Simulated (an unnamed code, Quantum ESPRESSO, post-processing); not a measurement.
Entries from a set of simulations; values are calculated unless marked as measured.

```json
{"subject": "B chain with one Cu atom in line: ballistic transmission", "lattice_ang": [[7.5, 0.0, 0.0], [0.0, 7.5, 0.0], [0.0, 0.0, 20.8748]], "atoms": [["B", 0.5, 0.5, 0.0], ["B", 0.5, 0.5, 0.0743], ["B", 0.5, 0.5, 0.1485], ["B", 0.5, 0.5, 0.2228], ["B", 0.5, 0.5, 0.297], ["B", 0.5, 0.5, 0.3713], ["Cu", 0.5, 0.5, 0.4629], ["B", 0.5, 0.5, 0.5545], ["B", 0.5, 0.5, 0.6287], ["B", 0.5, 0.5, 0.703], ["B", 0.5, 0.5, 0.7772], ["B", 0.5, 0.5, 0.8515], ["B", 0.5, 0.5, 0.9257]], "method": "plane-wave DFT, LDA, GBRV ultrasoft pseudopotentials (and 3 further levels or steps)", "program": "Quantum ESPRESSO 7.5, the unnamed code and post-processing", "settings_of_one_run": "cutoff 34 Ry, smearing, Marzari-Vanderbilt smearing, smearing width 0.01 Ry, SCF threshold 1.00e-7 Ry, gbrv-lda-1.5 potentials, 1×1×3 k-mesh, mpi ranks 2, pools 1, omp threads 1", "notes": "unnamed code finds a step of 83 meV across the lead’s period inside the junction cell: the lead is too short to be bulk-like, which bears on both codes. pwcond’s lead, cut out of the junction cell, has fewer channels than the unnamed code’s near 0.8 eV, so its T is in doubt there. The geometry is as built, not relaxed, and the leads are short.", "results": {"conductance_from_t_at_the_fermi_level_a_cell": "0.566 G₀", "lead_channels_per_spin": "2.00", "the_same_conductance_by_dft": "0.675 G₀"}}
```

Wall times in the study that this comes from, which may hold more runs than are used here (LDA, CuB12, 13 atoms):

| program | run | k-mesh | cutoff | hardware | wall time |
| --- | --- | --- | --- | --- | --- |
| unnamed code | SCF and transmission | 1×1×4 | 420 eV | 2 threads of Arm Neoverse V1, overloaded host | 2.8 min |

Each time is that of one step. Some steps read the files of earlier runs, which need not all be listed here.

[Logs are printed without paths, hosts, clocks, repeated set-up lines and the standing remarks that a program may print on its own settings, such as how far it seeks lower states.]

[Hosts, paths, dates, database ids (printed as entryN), source tags and the programs' standing remarks are cut or masked in the printed files.]

[Maps of the electrostatic potential energy from the unnamed code leave out the sawtooth potential of an applied field or a dipole correction, so their vacuum need not be flat; planar profiles and work functions include it.]
